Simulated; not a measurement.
## SnI2 (1T monolayer): a many-body input that goes wrong, and its mend

A first try at the G0W0 gap of SnI2 (1T monolayer), what the program said, and an input that works.

Calculated with an electronic-structure code; G0W0 on PBE, plane waves, PAW.

## (1) Set-up

The cell holds 3 atoms: 1 Sn and 2 I. Its edges and angles: a = 4.575 Å, b = 4.575 Å, c = 30.600 Å, α = 90.0°, β = 90.0°, γ = 120.0°. Vacuum lies along c.

The structure was relaxed with PBE. The runs that relaxed it are not among those shown. Spin-orbit coupling is left out unless a step names it. The default PAW set here is soft_2. Its files were made with PBE. The Coulomb interaction is cut off across the vacuum.

## (2) First try

Input file input.yaml:

```yaml
crystal:
  lattice:
    - [4.575192308, 0.0, 0.0]
    - [-2.287596154, 3.962232766, 0.0]
    - [0.0, 0.0, 30.6]
  atoms:
    - { symbol: Sn, position: [0.0, 0.0, 0.5] }
    - { symbol: I, position: [0.3333333333, 0.6666666667, 0.5603230293] }
    - { symbol: I, position: [0.6666666667, 0.3333333333, 0.4396769707] }
  periodic: [true, true, false]
kpoints:
  mp_grid: { grid: [6, 6, 1] }
hamiltonian:
  xc: pbe
scf:
  occupations: { method: fixed }
gw:
  n_empty_bands: 585
  ecut_chi: 5
  qp_bands: [v2, c2]
  qp_kpoints: band_edges
  screening: { model: contour_deformation }
```

The run is started by

```bash
$ dft run input.yaml --threads 3 --pin off --max-ram 92160MiB --backend cuda --events-out ev --progress --plain --runs-dir out --devices 1 --max-vram 13GiB
```

Numbers of over 12 decimals in the logs are rounded to 6 here.

What it wrote:

```text
GPUs: using 1 of 1 available (devices: 1).
Engine: dft, x86_64-unknown-linux-gnu
Pseudopotentials: kind: paw
Pseudopotential: Sn, paw, valence charge 14, recommended cutoff 420 eV (normal), Sn.paw
Pseudopotential: I, paw, valence charge 17, recommended cutoff 420 eV (normal), I.paw
Functional definition: PBE
  parameter kappa = 0.804
  parameter beta = 0.066725
  exchange = pbe_x(kappa = kappa, mu = beta*pi^2/3)
  correlation = pbe_c(beta = beta)
device memory: the entry about to start is reckoned to put 4.3 GiB on a device that reports 53.1 GiB free (of which the cap on the GPU budget leaves the run 13.0 GiB)
GPU FFT provider: cuFFT
GPU libraries: cuBLAS 13.8.2, cuFFT 12.4.0, cuSOLVER 12.3.4
Crystal: 3 atoms, lattice volume = 554.716 Å³
Basis set: ecut = 420 eV, 10873 PW (Γ)
Bands: 29, of which v1, the nominal top of the filled ones, is band 24 counted from 1 (23 counted from 0)
Symmetry: 12 space group operations
Space group: P-3m1 (ITA 164), of the structure as read, at distance tolerance 8.2e-5 Å
k-points: 7 of 36
Non-local potential: Sn, projectors of the file, l = 0: 2, l = 1: 2, l = 2: 2, l = 3: 2
Non-local potential: I, projectors of the file, l = 0: 2, l = 1: 2, l = 2: 2, l = 3: 2
PAW form: soft (Blöchl's): semilocal exchange-correlation on the pseudo side does not see the compensation charge
PAW one-centre angular grid: Sn, 590 points (default); XC on 64 Gauss nodes
PAW one-centre angular grid: I, 590 points (default); XC on 64 Gauss nodes
Initial density: superposition of atomic densities (neutral atoms: chi_scale 0, normalization atom), corrected by the library's trained network
Initial wavefunctions: pseudopotential atomic-orbital guess
GPU buffer pool allocated for 221184 grid points (all kernels)
GPU transforms: local potential and band sums: pruned to the plane-wave sphere, on 30×32×216
Functional: x = pbe(κ = 0.804, μ = 0.219515), c = pbe(β = 0.066725)
SCF iter   1: F=—  HF=-21051.623988 eV  |F-HF|=—  |Δ(HF+E_count)|=         —  Δρ=5.90e-4  dr2=7.67e-3  ethr=1.77e-3  ⟨swp⟩=6.1  Hψ=872  notcnv=0  defer=17
preconditioner: auto → Resta (q_TF=auto, 1.814 Å⁻¹)  ε∞=1.6  [insulator: Δε(μ)=2.051 eV  Ē_g=8.856 eV  n_scr=70 (ndim 8)  ℏωp=6.7 eV  f_vac=0.757  ε∞_Penn≈1.6  vacuum switching on, ρ_ref=5.7e-3 e/Å³]
SCF iter   2: F=—  HF=-21051.619779 eV  |F-HF|=—  |Δ(HF+E_count)|=   4.21e-3  Δρ=3.66e-4  dr2=1.02e-3  ethr=1.60e-5  ⟨swp⟩=4.3  Hψ=496  notcnv=0  defer=20
SCF iter   3: F=—  HF=-21051.619830 eV  |F-HF|=—  |Δ(HF+E_count)|=   5.16e-5  Δρ=1.69e-4  dr2=1.64e-4  ethr=2.12e-6  ⟨swp⟩=2.9  Hψ=319  notcnv=0  defer=20
SCF iter   4: F=—  HF=-21051.620097 eV  |F-HF|=—  |Δ(HF+E_count)|=   2.66e-4  Δρ=5.60e-5  dr2=2.52e-5  ethr=3.43e-7  ⟨swp⟩=3.3  Hψ=476  notcnv=0  defer=20
SCF iter   5: F=—  HF=-21051.620096 eV  |F-HF|=—  |Δ(HF+E_count)|=   7.64e-7  Δρ=2.29e-5  dr2=2.46e-6  ethr=5.25e-8  ⟨swp⟩=3.0  Hψ=403  notcnv=0  defer=20
SCF iter   6: F=—  HF=-21051.620100 eV  |F-HF|=—  |Δ(HF+E_count)|=   3.56e-6  Δρ=5.85e-6  dr2=1.49e-7  ethr=5.13e-9  ⟨swp⟩=2.0  Hψ=364  notcnv=0  defer=20
SCF iter   7: F=-21051.620100 eV  HF=-21051.620100 eV  |F-HF|=3.34e-8  |Δ(HF+E_count)|=   1.13e-7  Δρ=1.17e-6  dr2=1.14e-8  ethr=2.08e-10  ⟨swp⟩=21.6  Hψ=1246  notcnv=0
SCF 1 converged in 7 iterations: F = -21051.620100 eV  dr2 = 1.14e-8
[...]
device memory: the entry about to start is reckoned to put 5.6 GiB (of the 5.7 GiB reckoned in all, the device holds 0.1 GiB already) on a device that reports 53.4 GiB free (of which the cap on the GPU budget leaves the run 12.9 GiB)
NSCF: frozen V_eff on 7 k-points
[...]
device memory: the entry about to start is reckoned to put 7.3 GiB on a device that reports 54.7 GiB free (of which the cap on the GPU budget leaves the run 13.0 GiB)
NSCF: frozen V_eff on 7 k-points
G₀W₀ screening: q 1/7
[... further progress lines ...]
SCF converged after 7 iterations
Free energy (F): -21051.620100 eV
Harris-Foulkes:  -21051.620100 eV  (|F-HF|=3.34e-8)
Internal energy: -21051.620100 eV  (E = F + TS)
E sigma→0 (E₀):  -21051.620100 eV
Fermi energy:    -6.032499 eV
--- Per-component energies (eV) ---
  E_band       = -1453.591735
  E_kinetic    = 560.192714
  E_local      = -71560.102777  (includes V_loc(G=0)·N_el)
  E_nonlocal   = -215.226176
  E_hartree    = 35646.408391
  E_xc         = -638.488422
  E_vxc        = -352.173914  (∫ρ·V_xc dr)
  E_paw        = -13763.143912  (= ΣΔE_a)
  E_vpaw       = -1179.092906  (= ΣTr[D̂ρ^β])
  E_aug_tail   = -0.000015  (compensation charges beyond the density's cutoff)
  E_ewald      = 28918.740098
  E_smearing   = -0.000000  (= −TS)
  E_closure    = -0.000000  (closes the sum)
  Σ components = -21051.620100   (vs F -21051.620100, Δ=0.00e0)
--- Band table (eV; the first three rows and the last of 7) ---
  k-point 0: bands = [... 20 lower, -7.1555, -6.9794, -6.9794, -6.3960, -3.9577, -3.0901, -3.0901, -0.5982, ... 1 higher]
  k-point 1: bands = [... 20 lower, -7.4837, -7.2934, -6.9290, -6.0361, -3.4742, -2.9083, -2.8471, -0.3415, ... 1 higher]
  k-point 2: bands = [... 20 lower, -7.8854, -7.2262, -7.0175, -6.3367, -3.2225, -2.5088, -2.2477, -0.5199, ... 1 higher]
  k-point 6: bands = [... 20 lower, -8.5319, -7.2834, -7.2834, -6.1168, -2.4819, -2.4819, -1.9944, 0.7858, ... 1 higher]
--- G₀W₀: contour deformation, 6 samples at zero and on the imaginary axis and 2 off it, 36 q-points, 585 empty bands' worth ---
  eigenvalues of the whole cell's RPA ε∞ on this k-mesh (on a slab, of 1 + 4πα/V) = 1.1853, 2.5622, 2.5622; static W/v taken at q = 0 is 0.579459
  bands read: the sum over 609 bands ends inside a degenerate multiplet in 1 slot, whose members it reads at an even weight; the widest, k=6: bands 609 to 610 (counted from 1) at 1/2 each
  gw.qp_kpoints: band_edges: 7 of 7 stored k-points solved, in 1 pass; an edge of the gap read off the rows below is read off those points alone
    ik  band        ε_KS         Σx   Σc(E_QP)       V_xc       Z   E_QP_lin       E_QP  E_QP is
     0    23     -6.9794   -17.1636     2.2154   -14.3992  0.7926    -7.5370    -7.5284  root
     0    24     -6.3960   -15.8794     1.6256   -14.0312  0.8048    -6.6197    -6.6186  root
     0    25     -3.9577    -7.1254    -2.3270   -10.7299  0.8175    -2.6388    -2.6801  root
     0    26     -3.0901    -8.1136    -2.4247   -11.9465  0.8109    -1.6269    -1.6820  root
     1    23     -6.9290   -17.2199     2.2220   -14.4501  0.7925    -7.4854    -7.4768  root
     1    24     -6.0361   -16.6354     1.6343   -14.8158  0.8085    -6.2221    -6.2214  root
     1    25     -3.4742    -7.5644    -2.3678   -11.2451  0.8143    -2.1162    -2.1613  root
     1    26     -2.9083    -8.2472    -2.4514   -12.0601  0.8088    -1.4925    -1.5468  root
     2    23     -7.0175   -17.1173     2.2488   -14.3030  0.7904    -7.5924    -7.5830  root
     2    24     -6.3367   -16.0246     1.7072   -14.0801  0.8024    -6.5754    -6.5741  root
     2    25     -3.2225    -7.7874    -2.3907   -11.4773  0.8127    -1.8779    -1.9234  root
     2    26     -2.5088    -8.7092    -2.5449   -12.7009  0.8048    -0.9960    -1.0620  root
     3    23     -7.0772   -17.0604     2.2675   -14.2186  0.7890    -7.6613    -7.6514  root
     3    24     -6.6026   -15.8381     1.8242   -13.7134  0.7969    -6.9053    -6.9031  root
[...]
5    26     -2.5308    -8.3243    -2.5300   -12.2373  0.8062    -1.0889    -1.1478  root
     6    23     -7.2834   -16.7294     2.3347   -13.7692  0.7839    -7.9214    -7.9088  root
     6    24     -6.1168   -16.4595     1.7083   -14.5252  0.8051    -6.3440    -6.3428  root
     6    25     -2.4819    -8.3505    -2.5517   -12.2721  0.8056    -1.0537    -1.1120  root
     6    26     -2.4819    -8.3505    -2.5517   -12.2721  0.8056    -1.0537    -1.1120  root
```

The job ended after 27 s (1 × NVIDIA H100 80GB HBM3 (shared by 6 runs) with 3 threads of AMD EPYC 7R13 (Zen 3), shared host; peak memory 2.4 GiB).

Reading the cycles: dr2 is the Hartree energy of the density residual (eV), the measure of convergence; HF is the Harris–Foulkes estimate of the energy, which meets the free energy F at convergence.

**What went wrong?**

The run ended normally, though the input holds a fault or crude settings.

The fault: screening cutoff of a few eV. Such a cutoff keeps only a few plane waves in the dielectric matrix, so local fields and the Coulomb hole are lost.

It printed a gap of 3.54 eV, which is an artefact of the settings.

## (3) A better input

G0W0 replaces the xc potential by the self-energy, built once from these orbitals. Only a window of levels is corrected, while the sums run over the empty bands that the input names.

input.yaml: that of step 2 with these lines changed.

```diff
@@ -17,4 +17,4 @@
 gw:
-  n_empty_bands: 585
-  ecut_chi: 5
+  n_empty_bands: 675
+  ecut_chi: 66.0
   qp_bands: [v2, c2]
```

What it wrote:

```text
GPUs: using 1 of 1 available (devices: 1).
[...]
GPU FFT provider: cuFFT
GPU libraries: cuBLAS 13.8.2, cuFFT 12.4.0, cuSOLVER 12.3.4
Crystal: 3 atoms, lattice volume = 554.716 Å³
Basis set: ecut = 420 eV, 10873 PW (Γ)
Bands: 29, of which v1, the nominal top of the filled ones, is band 24 counted from 1 (23 counted from 0)
Symmetry: 12 space group operations
[...]
k-points: 7 of 36
[...]
GPU buffer pool allocated for 221184 grid points (all kernels)
[...]
SCF iter   1: F=—  HF=-21051.623988 eV  |F-HF|=—  |Δ(HF+E_count)|=         —  Δρ=5.90e-4  dr2=7.67e-3  ethr=1.77e-3  ⟨swp⟩=6.1  Hψ=872  notcnv=0  defer=17
[...]
SCF iter   7: F=-21051.620100 eV  HF=-21051.620100 eV  |F-HF|=3.34e-8  |Δ(HF+E_count)|=   1.13e-7  Δρ=1.17e-6  dr2=1.14e-8  ethr=2.08e-10  ⟨swp⟩=21.6  Hψ=1246  notcnv=0
SCF 1 converged in 7 iterations: F = -21051.620100 eV  dr2 = 1.14e-8
[...]
1    23     -6.9290   -17.2199     1.9546   -14.4501  0.7286    -7.7664    -7.7442  root
     1    24     -6.0361   -16.6354     1.1016   -14.8158  0.7504    -6.7671    -6.7540  root
     1    25     -3.4742    -7.5644    -3.0887   -11.2451  0.7726    -2.8744    -2.8822  root
     1    26     -2.9083    -8.2472    -3.1640   -12.0601  0.7632    -2.2489    -2.2594  root
     2    23     -7.0175   -17.1173     1.9878   -14.3030  0.7269    -7.8675    -7.8441  root
     2    24     -6.3367   -16.0246     1.1783   -14.0801  0.7461    -7.1194    -7.1030  root
     2    25     -3.2225    -7.7874    -3.0794   -11.4773  0.7706    -2.6035    -2.6121  root
     2    26     -2.5088    -8.7092    -3.2887   -12.7009  0.7541    -1.7925    -1.8059  root
[...]
6    23     -7.2834   -16.7294     2.0963   -13.7692  0.7208    -8.1755    -8.1472  root
     6    24     -6.1168   -16.4595     1.1890   -14.5252  0.7475    -6.8770    -6.8620  root
     6    25     -2.4819    -8.3505    -3.2316   -12.2721  0.7589    -1.7792    -1.7920  root
     6    26     -2.4819    -8.3505    -3.2316   -12.2721  0.7589    -1.7792    -1.7920  root
[key lines of the parts left out:]
SCF converged after 7 iterations
Free energy (F): -21051.620100 eV
Fermi energy:    -6.032499 eV
```

Wall time 62 s (1 × NVIDIA H100 80GB HBM3 (shared by 6 runs) with 3 threads); peak memory 2.7 GiB; 1.7 min of CPU time.

This step gave:

| Property | Result |
| --- | --- |
| bands summed | 699 |
| plane waves in the screening matrix | 611 |
| q-points in the mesh | 36 |
| G0W0 gap on the mesh | 3.348 eV |
| k of the valence top | 0, 0.1667, 0 |
| k of the conduction bottom | 0, 0, 0 |
| starting gap on the mesh | 2.075 eV |
| Z at the valence top | 0.7504 |
| Z at the conduction bottom | 0.7789 |
| least direct G0W0 gap on the computed points | 3.751 eV |

The gap on the mesh goes from 2.07 eV to 3.35 eV, a correction of +1.27 eV. Between the two edge states, bare exchange in place of the xc potential would open the gap by 5.42 eV, and correlation takes back 4.15 eV.

## (4) What came out

| Property | Result |
| --- | --- |
| first try | converged after 27 s |
| better run | G0W0 gap on the mesh 3.35 eV (6×6×1 mesh, 675 empty bands, screening to 66 eV) |

The second run differs in: empty bands and screening cutoff (eV). Bands and cutoff are finite, so the gap is not at the basis limit. The miss can reach some tenths of an eV and take either sign; the mesh is an error of its own. The mesh in the plane is coarse for a sheet; gap and any exciton binding can still move on denser ones. The many-body steps are scalar-relativistic: spin-orbit coupling is not in them.

[Paths, hosts, dates, memory and timing lines, banners, echoed tables and standing remarks are left out of the program output.]

[Logs are printed without paths, hosts, clocks, repeated set-up lines and the standing remarks that a program may print on its own settings, such as how far it seeks lower states.]

[Runs of the session that timed out or met a known fault of the program may be left out.]

[Cells called generated may have been cut or substituted from an entry of the Crystallography Open Database or the Materials Project.]

[Hosts, paths, dates, database ids (printed as entryN), source tags and the programs' standing remarks are cut or masked in the printed files.]
